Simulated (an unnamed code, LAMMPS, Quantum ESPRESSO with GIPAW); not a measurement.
# P6Al4Li2O22: predicting 31P parameters site by site

The model is an aluminophosphate glass of 34 atoms, P6Al4Li2O22, relaxed by DFT.

```
atom  surroundings                                  further  mean bond (Å)  bridge angle (°)
  P1            Q3  next 3 Al, 1 P (an anion bridges three)          1.552               144
  P2            Q3                           next 1 Al, 2 P          1.553               134
  P3            Q4                           next 3 Al, 1 P          1.536               141
  P4            Q3                                next 3 Al          1.542               141
  P5            Q4                           next 3 Al, 1 P          1.543               144
  P6            Q3                           next 2 Al, 1 P          1.541               149
```

Estimate the calculated NMR parameters of the sites listed (PBEsol; shieldings by GIPAW, field gradients by a separate PAW run).

σ_iso holds no macroscopic shape term. These nuclei have spin ½ and no quadrupolar coupling.

```csv
atom,σ_iso (ppm),span (ppm)
P1,310.2,200.7
P2,311.2,227.8
P3,315.3,123.0
P4,300.3,164.8
P5,314.0,133.5
P6,315.7,194.7
```

The mean 31P shift (read from the shieldings) falls with the number of bridging anions, by 5 ppm per bridge from Q3 to Q4, the order on which Qn assignments rest, though the sites also differ in their next neighbours, which move the shift too. A cell this small, quenched at 50 K/ps, samples local units but gives no reliable shares of them. The k mesh (2×2×2, shifted) is coarse and was not converged for this cell.

Measured cost of this study's runs, whether or not they are used above (PBEsol, LiAl2P3O11, 34 atoms, k-mesh 2×2×2), on shared hosts:

| program | run | cutoff | hardware | wall time |
| --- | --- | --- | --- | --- |
| unnamed code | SCF and fields at the nuclei | 420 eV | 4 threads of Arm Neoverse V1 | 14 s |

Each time is that of one step. Some steps read the files of earlier runs, which need not all be listed here.

[Logs are printed without paths, hosts, clocks, repeated set-up lines and the standing remarks that a program may print on its own settings, such as how far it seeks lower states.]

[Hosts, paths, dates, database ids (printed as entryN), source tags and the programs' standing remarks are cut or masked in the printed files.]

[Where a shifted k mesh is named, it is that of the shielding runs; field gradients and relaxations by the unnamed code can have run on the unshifted mesh.]

[This study's Quantum ESPRESSO runs used a patched development version (8.0dev).]
